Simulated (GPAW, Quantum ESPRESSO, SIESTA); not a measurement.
# rocksalt TaN: pressure against volume, fitted and tested on a withheld row

System: rocksalt TaN, 1 Ta and 1 N in the cell, space group Fm-3m.

Method: Kohn-Sham DFT, PBE, GBRV 1.5 ultrasoft pseudopotentials, plane waves (Quantum ESPRESSO 7.5). Settings shared by all rows: setting pp gbrv-pbe-1.5, setting xc PBE, setting ecut 50, setting ecutrho 300, setting stress on, setting alpha 0.3, setting mix plain, setting width 0.1, setting sym 1, setting ε 1.00e-8, setting k (12, 12, 12), 12×12×12 k-mesh.

Each row is one run; the cell is scaled evenly and the fractional positions agree within 0.0002.

Results; the value marked ? is withheld (times on 2 MPI ranks of Arm Neoverse V2, shared host):

```csv
volume (Å³/atom),pressure (GPa),time
9.9303,32.14,6.8 s
10.146,22.51,9.9 s
10.362,13.89,10 s
10.578,6.15,9.9 s
10.794,-0.79,8.6 s
11.01,-7.00,13 s
11.226,-12.57,11 s
11.441,?,10 s
11.657,-22.03,10 s
```

**Question.** Fit the rows given and predict the pressure at volume = 11.441 Å³/atom.

**Law.** The bulk modulus is B = −dP/d ln V, and it changes with volume, so the pressure is fitted as a parabola in u = ln(V/10.794). In symbols, P = c0 + c1 u + c2 u², with pressure in GPa.

**Fit.** Least squares on 8 rows gives c0 = -0.80062, c1 = -331.856 and c2 = 740.709.

```csv
volume (Å³/atom),u,computed,fit,computed − fit
9.9303,-0.0834,32.14,32.028,0.112
10.146,-0.061911,22.51,22.584,-0.074
10.362,-0.040845,13.89,13.990,-0.100
10.578,-0.020214,6.15,6.210,-0.060
10.794,0,-0.79,-0.801,0.011
11.01,0.019814,-7.00,-7.085,0.085
11.226,0.039242,-12.57,-12.683,0.113
11.657,0.076916,-22.03,-21.944,-0.086
```

At V = 10.794, where u = 0, the slope gives B = −dP/d ln V = 332 GPa. The fit crosses zero pressure at u = -0.0024, V = 10.77 Å³/atom.

**Prediction.** At volume = 11.441 Å³/atom, u = 0.058213, so the law predicts -17.609 GPa. The computed value is -17.56 GPa, 0.049 above the prediction (0.3 % of it). The row lies between fitted rows, so this is an interpolation. The miss is smaller than the rms residual of the fit, 0.086.

[Logs are printed without paths, hosts, clocks, repeated set-up lines and the standing remarks that a program may print on its own settings, such as how far it seeks lower states.]

[Hosts, paths, dates, database ids (printed as entryN), source tags and the programs' standing remarks are cut or masked in the printed files.]
